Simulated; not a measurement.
# YCl3 bilayer (AB) in a perpendicular field, part 2 of 4

Wanted: the out-of-plane response of the YCl3 bilayer (AB). A positive field points along +c.

Plane-wave DFT, r2SCAN-D4, built-in PAW.

So far. Step 2 (Relaxation): The lattice constant a goes from 7.168 to 6.874 Å.

### Step 3. Single point, field 0

A sawtooth potential applies the field, turning back in the middle of the vacuum. With the dipole correction the typed value is the field outside the slab. The induced dipole is small, so the SCF threshold is tight.

The cell differs from the one that the last finished run ended in (c 50.237 → 26.995 Å).

input.yaml reads:

```yaml
crystal:
  lattice:
    - [6.8736903431, 0.0, 0.0]
    - [-3.4368451715, 5.9527904548, 0.0]
    - [0.0, 0.0, 26.9947934641]
  atoms:
    - { symbol: Cl, position: [0.6348824449, 4.31791e-05, 0.333397624] }
    - { symbol: Cl, position: [-4.31791e-05, 0.6348392658, 0.333397624] }
    - { symbol: Cl, position: [0.3651607342, 0.3651175551, 0.333397624] }
    - { symbol: "Y", position: [0.3333333333, 0.6666666667, 0.388250805] }
    - { symbol: "Y", position: [0.6666666667, 0.3333333333, 0.3883434029] }
    - { symbol: Cl, position: [0.3626571801, 5.15324e-05, 0.4428625161] }
    - { symbol: Cl, position: [-5.15324e-05, 0.3626056477, 0.4428625161] }
    - { symbol: Cl, position: [0.6373943523, 0.6373428199, 0.4428625161] }
    - { symbol: Cl, position: [0.3040094866, 0.3332818009, 0.5571374839] }
    - { symbol: Cl, position: [0.6667181991, 0.9707276857, 0.5571374839] }
    - { symbol: Cl, position: [0.0292723143, 0.6959905134, 0.5571374839] }
    - { symbol: "Y", position: [0.0, 0.0, 0.6116565971] }
    - { symbol: "Y", position: [0.3333333333, 0.6666666667, 0.611749195] }
    - { symbol: Cl, position: [0.0317842217, 0.3332901542, 0.666602376] }
    - { symbol: Cl, position: [0.6667098458, 0.6984940675, 0.666602376] }
    - { symbol: Cl, position: [0.3015059325, 0.9682157783, 0.666602376] }
kpoints:
  mp_grid: { grid: [6, 6, 1] }
  band_path:
    path: [[0, 0, 0], [0.5, 0, 0], [0.33333333, 0.33333333, 0], [0, 0, 0]]
    npoints: 16
hamiltonian:
  xc: r2scan
  dispersion: d4
scf:
  occupations: { method: fermi_dirac, width: 0.05 }
  convergence: { dr2_threshold: 1.0e-10 }
efield:
  axis: 3
  dipole_correction: true
  ramp_position: 0.97
  ramp_width: 0.06
  amplitude: 0
output:
  dos: { projected: true, e_range: [-6, 5] }
  bader: true
  write_potential: true
  write_density: true
  volumetric_format: npy
  elf: true
```

Launch:

```sh
> dft run input.yaml --threads 4 --pin off --max-ram 12288MiB --backend cpu --events-out ev --progress --plain --runs-dir out
```

Numbers of over 12 decimals in the logs are rounded to 6 here.

The program printed:

```text
[...]
Crystal: 16 atoms, lattice volume = 1104.563 Å³
Basis set: ecut = 500 eV, 28155 PW (Γ), exchange–correlation on 216×216×800 points (64 copies of the dense FFT grid, shifted against one another)
Bands: 80, of which v1, the nominal top of the filled ones, is band 64 counted from 1 (63 counted from 0)
Symmetry: 3 space group operations
k-points: 8 of 36 (time reversal used)
[...]
SCF iter   1: F=—  HF=-28483.868933 eV  |F-HF|=—  |Δ(HF+E_count)|=         —  Δρ=2.99e-3  dr2=9.50e-2  dr2_τ=9.03e-2  ethr=1.77e-3  p=-0.000 e·Å  D=-9.01e-12 V/Å  ΔV_dip=0.00 eV  dr2_dipole=2.44e-8  V_vac-E_F(+/−)=5.83/5.83 eV  ⟨swp⟩=7.6  Hψ=2862  notcnv=0
efield: sawtooth ramp at fractional position 0.9700 (set: `efield.ramp_position`, or a place that a band, a saddle search or an elastic batch's reference lends), width 0.0600; the density the first Hamiltonian is built on has a dipole p = -0.000 e·Å; the dipole correction subtracts the counter field D = -9.01e-12 V/Å, which shifts the + side's vacuum level by +0.00 eV against the − side's; the planar-averaged density in the ramp window peaks in size at 2.4e-6 e/Å³
[...]
SCF iter   2: F=—  HF=-28483.998092 eV  |F-HF|=—  |Δ(HF+E_count)|=   1.29e-1  Δρ=1.61e-3  dr2=1.99e-2  dr2_τ=9.83e-4  ethr=7.42e-5  p=-0.000 e·Å  D=-2.35e-5 V/Å  ΔV_dip=0.00 eV  dr2_dipole=1.48e-8  V_vac-E_F(+/−)=5.90/5.90 eV  ⟨swp⟩=2.4  Hψ=1280  notcnv=0  defer=70
[...]
SCF iter  10: F=-28483.995797 eV  HF=-28483.995797 eV  |F-HF|=2.55e-11  |Δ(HF+E_count)|=  8.99e-10  Δρ=1.34e-8  dr2=2.19e-12  dr2_τ=3.74e-13  ethr=1.00e-12  p=-0.000 e·Å  D=-1.89e-8 V/Å  ΔV_dip=0.00 eV  dr2_dipole=1.35e-14  V_vac-E_F(+/−)=5.93/5.93 eV  ⟨swp⟩=2.2  Hψ=1201  notcnv=0
SCF 1 converged in 10 iterations: F = -28483.995797 eV  dr2 = 2.19e-12
[...]
NSCF: frozen V_eff on 49 k-points
efield: sawtooth ramp at fractional position 0.9700 (kept from the solve that this one continues, or follows in the run), width 0.0600; the density the first Hamiltonian is built on has a dipole p = -0.000 e·Å; the dipole correction subtracts the counter field D = -1.89e-8 V/Å, which shifts the + side's vacuum level by +0.00 eV against the − side's; the planar-averaged density in the ramp window peaks in size at 4.6e-7 e/Å³
[...]
SCF converged after 10 iterations
Free energy (F): -28483.995797 eV
[...]
Internal energy: -28483.995797 eV  (E = F + TS)
E sigma→0 (E₀):  -28483.995797 eV
Fermi energy:    -1.790243 eV
Dipole field:    D = 0.000000 V/Å  (p = 0.000000 e·Å, saw-weighted, corrected)
Work function:   Φ+ = 5.9298 eV   Φ− = 5.9298 eV
Levels:          The Fermi level and band energies are counted from a zero that moves with the ramp; work functions are not
[...]
--- Band table (eV; the first three rows and the last of 8) ---
  k-point 0: bands = [... 60 lower, -4.6593, -4.6309, -4.6309, -4.6058, 1.4459, 1.4507, 1.5241, 1.5241, ... 12 higher]
  k-point 1: bands = [... 60 lower, -4.6904, -4.6640, -4.6524, -4.5466, 1.2815, 1.2994, 1.3228, 1.3425, ... 12 higher]
  k-point 2: bands = [... 60 lower, -4.6540, -4.6460, -4.6326, -4.5528, 1.0393, 1.0685, 1.1802, 1.2044, ... 12 higher]
  k-point 7: bands = [... 60 lower, -4.7097, -4.6378, -4.6378, -4.6197, 0.9416, 0.9792, 0.9792, 1.0085, ... 12 higher]
--- Bader charges: 16 sites ---
  site symbol  charge [e]  shift [e]
     0     Cl     -0.7277     0.0000
     1     Cl     -0.7277     0.0000
     2     Cl     -0.7277     0.0000
     3      Y      2.1838     0.0001
     4      Y      2.1839     0.0001
     5     Cl     -0.7282     0.0000
     6     Cl     -0.7282     0.0000
     7     Cl     -0.7282     0.0000
     8     Cl     -0.7282     0.0000
     9     Cl     -0.7282     0.0000
    10     Cl     -0.7282     0.0000
    11      Y      2.1839     0.0001
    12      Y      2.1838     0.0001
    13     Cl     -0.7277     0.0000
    14     Cl     -0.7277     0.0000
    15     Cl     -0.7277     0.0000
  estimated error of the sums over rays = 4.3e-4 e
```

Wall time 5.1 min (4 threads of Arm Neoverse N1, shared host); peak memory 6.3 GiB; 20 min of CPU time.

This step gave:

```yaml
dipole_along_the_normal: 2.91e-7 e·Å
gap_along_the_path: 5.469 eV
smallest_direct_gap_along_the_path: 5.532 eV
ionisation_energy_upper_face: 8.679 eV
electron_affinity_upper_face: 3.210 eV
gap_the_smaller_of_path_and_mesh: 5.469 eV
```

Running mean over a fixed 2.6 Å (it still follows the layers) of the planar mean; the ramp of the sawtooth is left out. Table of electron's electrostatic potential energy less the Fermi level by z:

```
z (Å)  electron's electrostatic potential energy less the Fermi level (eV)
    4                                                                 5.93
    5                                                                 5.93
    6                                                                 5.92
    7                                                                 5.59
    8                                                                 2.49
    9                                                                -1.05
   10                                                                -3.72
   11                                                                -3.73
   12                                                               -0.925
   13                                                                 2.35
   14                                                                 2.33
   15                                                               -0.947
   16                                                                -3.73
   17                                                                -3.72
   18                                                                -1.03
   19                                                                 2.51
   20                                                                 5.60
   21                                                                 5.92
   22                                                                 5.93
   23                                                                 5.93
```

The density of states has structure finer than the step of the table below, so its rows give means over 0.25 eV, whole bins alone (the curve runs from -6 to 4.7 eV). Peaks (eV: height): -4.290: 74.9, -4.150: 98.6, -3.600: 57.7, -3.160: 58.8, -2.990: 58.3, -2.940: 97.7, -2.860: 137.

Table of density of states by energy, zero at the Fermi level of the run, which the smearing sets inside the gap; means over each step:

```
energy (eV)  density of states (states/eV a cell)
      -5.25                                     0
      -5.00                                  11.0
      -4.75                                  18.6
      -4.50                                  29.5
      -4.25                                  42.8
      -4.00                                  28.8
      -3.75                                  13.2
      -3.50                                  30.6
      -3.25                                  33.2
      -3.00                                  53.8
      -2.75                                  23.3
      -2.50                                     0
      -2.25                                     0
      -2.00                                     0
      -1.75                                     0
      -1.50                                     0
      -1.25                                     0
      -1.00                                     0
      -0.75                                     0
      -0.50                                     0
      -0.25                                     0
       0.00                                     0
       0.25                                     0
       0.50                                     0
       0.75                                     0
       1.00                                     0
       1.25                                     0
       1.50                                     0
       1.75                                     0
       2.00                                     0
       2.25                                     0
       2.50                                     0
       2.75                                  14.2
       3.00                                  16.8
       3.25                                  17.8
       3.50                                  17.9
       3.75                                  17.4
       4.00                                  12.2
       4.25                                     0
```

Projected DOS per atom over height of the atomic layer and energy from the Fermi level. Layers: Cl3 Y2 Cl3 Cl3 Y2 Cl3 from below.

Values in states/eV, 22 rows by 6 columns, each cell a mean:
```
0.00 0.01 0.00 0.00 0.01 0.00
0.10 2.88 0.10 0.10 2.88 0.10
0.09 3.03 0.09 0.09 3.03 0.09
0.22 4.29 0.21 0.21 4.29 0.22
0.01 0.31 0.01 0.01 0.31 0.01
0.00 0.00 0.00 0.00 0.00 0.00
0.00 0.00 0.00 0.00 0.00 0.00
0.00 0.00 0.00 0.00 0.00 0.00
0.00 0.00 0.00 0.00 0.00 0.00
0.00 0.00 0.00 0.00 0.00 0.00
0.00 0.00 0.00 0.00 0.00 0.00
0.00 0.00 0.00 0.00 0.00 0.00
0.00 0.00 0.00 0.00 0.00 0.00
0.00 0.00 0.00 0.00 0.00 0.00
0.00 0.00 0.00 0.00 0.00 0.00
2.68 0.14 2.87 2.87 0.14 2.68
2.70 0.35 2.47 2.47 0.35 2.70
1.64 0.46 1.69 1.69 0.46 1.64
2.99 1.42 2.61 2.61 1.42 2.99
1.18 0.78 1.57 1.57 0.78 1.18
0.00 0.00 0.00 0.00 0.00 0.00
0.00 0.00 0.00 0.00 0.00 0.00
```
Columns: height of the atomic layer (Å) from 9 to 18.0 (not evenly spaced); rows upwards: energy from the Fermi level (eV) from -5.96 to 4.66.

Electronic bands along the path, in eV, zero at the Fermi level of the run, which the smearing sets inside the gap:

```
  point  band 61  band 62  band 63  band 64  band 65  band 66  band 67  band 68
      Γ    -2.87    -2.84    -2.84    -2.82     3.24     3.24     3.31     3.31
halfway    -2.88    -2.87    -2.86    -2.75     2.94     2.97     3.03     3.05
      M    -2.84    -2.84    -2.81    -2.81     2.72     2.75     2.92     2.95
halfway    -2.89    -2.86    -2.85    -2.81     2.73     2.77     2.83     2.86
      K    -2.92    -2.85    -2.85    -2.83     2.73     2.77     2.77     2.80
halfway    -2.94    -2.88    -2.86    -2.75     2.92     2.95     2.95     2.97
      Γ    -2.87    -2.84    -2.84    -2.82     3.24     3.24     3.31     3.31
```

Valence density in the ca plane at fractional y = 0.667, with atoms of Cl and Y within 0.2 Å of it. It is the smooth field of the valence electrons, not physical close to the nuclei.

Ten even steps from '0' (0.0 e/Å³) to '9' (3.5 e/Å³), each cell a mean:
```
00000000000000000024442100000000001344420000
00000000000000000002221000000000000122200000
00000000000000000000000000000000000000000000
00000000000000000000000000011100000000000000
00000000000000000000000000134420000000000002
00000000000000000000000000243431000000000013
00000000000000000000000000242331000000000013
00000000000000000000000000134320000000000002
00000000000000000000000000112100000000000001
00000000000000000000000232100000000000012321
00000000000000000000002687300000000000037862
00000000000000000000003999610000000000169993
00000000000000000000003899510000000000159983
00000000000000000000001454200000000000025531
00000000000000000000110111000000000001101100
00000000000000000012331000000000000123210000
00000000000000000024443100000000001344420000
00000000000000000034243100000000001432420000
```
Columns run along c (16.0 Å, from fractional 0.06 to 0.66 of the cell), rows up along a (6.9 Å). Atoms in or near the plane, at fractional coordinates: Cl at (0.33, 0.00), Y at (0.39, 0.33), Cl at (0.44, 0.64), Cl at (0.56, 0.03), Y at (0.61, 0.33).

ELF in the ca plane at fractional y = 0.667, with atoms of Cl and Y within 0.2 Å of it. It is the smooth field of the valence electrons, not physical close to the nuclei.

Ten even steps from '0' (0.00) to '9' (0.89), each cell a mean:
```
00000000000000136899899851000000069998997300
00000000000000024799999720011100037999985100
00000000000000002468886300366641003788852014
00000000000000000123432004799986100234310158
00000000000000000000000027999998500000000489
00000000000000000000000048986899610000001589
00000000000000000000000037986799600000001589
00000000000000000000000015899998400000000279
00000000000000000000000012479986200000001125
00000000000000000000002676325653000000037752
00000000000000000000016999820110000000289996
00000000000000000000028967950000000000597698
00000000000000000000018978940000000000498798
00000000000000000123314899610000001332168984
00000000000000002478863243100000014788523420
00000000000000024799998410000000037999973000
00000000000000136899889840000000069987997200
00000000000000136998579861000000179975898400
```
Columns run along c (16.0 Å, from fractional 0.06 to 0.66 of the cell), rows up along a (6.9 Å). Atoms in or near the plane, at fractional coordinates: Cl at (0.33, 0.00), Y at (0.39, 0.33), Cl at (0.44, 0.64), Cl at (0.56, 0.03), Y at (0.61, 0.33).

Electrostatic potential energy in the ca plane at fractional y = 0.667, with atoms of Cl and Y within 0.2 Å of it. With pseudopotentials it is smooth inside the atoms' cores, unlike the true potential.

Ten even steps from '0' (-53 eV) to '9' (4 eV), each cell a mean:
```
98511389999999999973015899999999999999999999
99866799999999999997668999999999999999999999
99999999999999999999999999999999999999999999
99999999999888999999999999988899999999999999
99999999997335899999999999853369999999999999
99999999984002699999999999720038999999999999
99999999984002699999999999720038999999999999
99999999886335899999999998853369999999999999
99999887788778999999998877887899999999999999
99999864457899999999987544688999999999999999
99998620015899999999985100268999999999999999
99998510003789999999873000158999999999999999
99998610004789999999874000168999999999999999
99998742136899999999986312478999999999999999
99998876678999999999888766789999999999999999
99865788889999999997568888899999999999999999
98410379999999999973015899999999999999999999
98300179999999999961003899999999999999999999
```
Columns run along c (16.0 Å, from fractional 0.29 to 0.88 of the cell; values clipped at the 3rd and 97th percentile), rows up along a (6.9 Å). Atoms in or near the plane, at fractional coordinates: Cl at (0.33, 0.00), Y at (0.39, 0.33), Cl at (0.44, 0.64), Cl at (0.56, 0.03), Y at (0.61, 0.33), Cl at (0.67, 0.67).

The gap is 5.47 eV, with the valence edge 8.68 eV and the conduction edge 3.21 eV under the upper vacuum level.

### Step 4. Atoms held, field 0.1 V/Å

Edit input.yaml of step 3 so:

```diff
@@ -36,8 +36,6 @@
   dipole_correction: true
-  ramp_position: 0.97
-  ramp_width: 0.06
-  amplitude: 0
+  ramp_position: 0.9526
+  ramp_width: 0.0948
+  amplitude: 0.1
 output:
-  dos: { projected: true, e_range: [-6, 5] }
-  bader: true
   write_potential: true
@@ -45,2 +43 @@
   volumetric_format: npy
-  elf: true
```

The program printed:

```text
[...]
Crystal: 16 atoms, lattice volume = 1104.563 Å³
Basis set: ecut = 500 eV, 28155 PW (Γ), exchange–correlation on 216×216×800 points (64 copies of the dense FFT grid, shifted against one another)
Bands: 80, of which v1, the nominal top of the filled ones, is band 64 counted from 1 (63 counted from 0)
Symmetry: 3 space group operations
k-points: 8 of 36 (time reversal used)
[...]
k-point 0: bands = [... 60 lower, -4.5908, -4.5786, -4.5390, -4.5390, 1.3321, 1.4097, 1.4097, 1.4647, ... 12 higher]
  k-point 1: bands = [... 60 lower, -4.6354, -4.6058, -4.5580, -4.4914, 1.1737, 1.2133, 1.3703, 1.4092, ... 12 higher]
  k-point 2: bands = [... 60 lower, -4.6455, -4.6158, -4.5313, -4.4784, 0.9363, 1.0710, 1.1744, 1.3072, ... 12 higher]
  k-point 7: bands = [... 60 lower, -4.7493, -4.5978, -4.5430, -4.5408, 0.8528, 0.8614, 1.0961, 1.0967, ... 12 higher]
[key lines of the parts left out:]
SCF converged after 11 iterations
Free energy (F): -28484.004184 eV
Fermi energy:    -1.796790 eV
Dipole field:    D = 0.027482 V/Å  (p = 0.167755 e·Å, saw-weighted, corrected)
```

Run time: 4.6 min. Hardware: 4 threads; peak memory 6 GiB; 18 min of CPU time.

The dipole is 0.168 e·Å, and the gap 5.305 eV.

### Step 5. Atoms held, field -0.1 V/Å

Edit input.yaml of step 4 so:

```diff
@@ -38,3 +38,3 @@
   ramp_width: 0.0948
-  amplitude: 0.1
+  amplitude: -0.1
 output:
```

The program printed:

```text
[...]
Crystal: 16 atoms, lattice volume = 1104.563 Å³
Basis set: ecut = 500 eV, 28155 PW (Γ), exchange–correlation on 216×216×800 points (64 copies of the dense FFT grid, shifted against one another)
Bands: 80, of which v1, the nominal top of the filled ones, is band 64 counted from 1 (63 counted from 0)
Symmetry: 3 space group operations
k-points: 8 of 36 (time reversal used)
[...]
k-point 0: bands = [... 60 lower, -4.5908, -4.5786, -4.5390, -4.5390, 1.3321, 1.4097, 1.4097, 1.4647, ... 12 higher]
  k-point 1: bands = [... 60 lower, -4.6354, -4.6058, -4.5580, -4.4914, 1.1737, 1.2133, 1.3703, 1.4092, ... 12 higher]
  k-point 2: bands = [... 60 lower, -4.6455, -4.6158, -4.5313, -4.4784, 0.9363, 1.0710, 1.1744, 1.3072, ... 12 higher]
  k-point 7: bands = [... 60 lower, -4.7493, -4.5978, -4.5430, -4.5408, 0.8528, 0.8614, 1.0961, 1.0967, ... 12 higher]
[key lines of the parts left out:]
SCF converged after 11 iterations
Free energy (F): -28484.004184 eV
Fermi energy:    -1.796790 eV
Dipole field:    D = -0.027482 V/Å  (p = -0.167755 e·Å, saw-weighted, corrected)
```

Wall time 4.6 min (4 threads); peak memory 6 GiB.

The dipole is -0.168 e·Å, and the gap 5.305 eV.

### Step 6. Single point, field 0.2 V/Å

Edit input.yaml of step 5 so:

```diff
@@ -38,3 +38,3 @@
   ramp_width: 0.0948
-  amplitude: -0.1
+  amplitude: 0.2
 output:
```

The program printed:

```text
[...]
Crystal: 16 atoms, lattice volume = 1104.563 Å³
Basis set: ecut = 500 eV, 28155 PW (Γ), exchange–correlation on 216×216×800 points (64 copies of the dense FFT grid, shifted against one another)
Bands: 80, of which v1, the nominal top of the filled ones, is band 64 counted from 1 (63 counted from 0)
Symmetry: 3 space group operations
k-points: 8 of 36 (time reversal used)
[...]
k-point 0: bands = [... 60 lower, -4.4927, -4.4927, -4.4069, -4.4069, 1.2140, 1.2917, 1.2917, 1.3509, ... 12 higher]
  k-point 1: bands = [... 60 lower, -4.5517, -4.5021, -4.4265, -4.3852, 1.0558, 1.0954, 1.2529, 1.4745, ... 12 higher]
  k-point 2: bands = [... 60 lower, -4.5632, -4.5010, -4.4031, -4.3661, 0.8188, 0.9543, 1.1947, 1.2903, ... 12 higher]
  k-point 7: bands = [... 60 lower, -4.6581, -4.4902, -4.4221, -4.4205, 0.7371, 0.7431, 1.0889, 1.2106, ... 12 higher]
[key lines of the parts left out:]
SCF converged after 11 iterations
Free energy (F): -28484.029349 eV
Fermi energy:    -1.797320 eV
Dipole field:    D = 0.054968 V/Å  (p = 0.335535 e·Å, saw-weighted, corrected)
```

Wall time 4.8 min (4 threads); peak memory 6 GiB.

The dipole is 0.336 e·Å, and the gap 5.078 eV.

[end of part 2 of 4]

[Logs are printed without paths, hosts, clocks, repeated set-up lines and the standing remarks that a program may print on its own settings, such as how far it seeks lower states.]

[Hosts, paths, dates, database ids (printed as entryN), source tags and the programs' standing remarks are cut or masked in the printed files.]

[Maps of the electrostatic potential energy from the program leave out the sawtooth potential of an applied field or a dipole correction, so their vacuum need not be flat; planar profiles and work functions include it.]
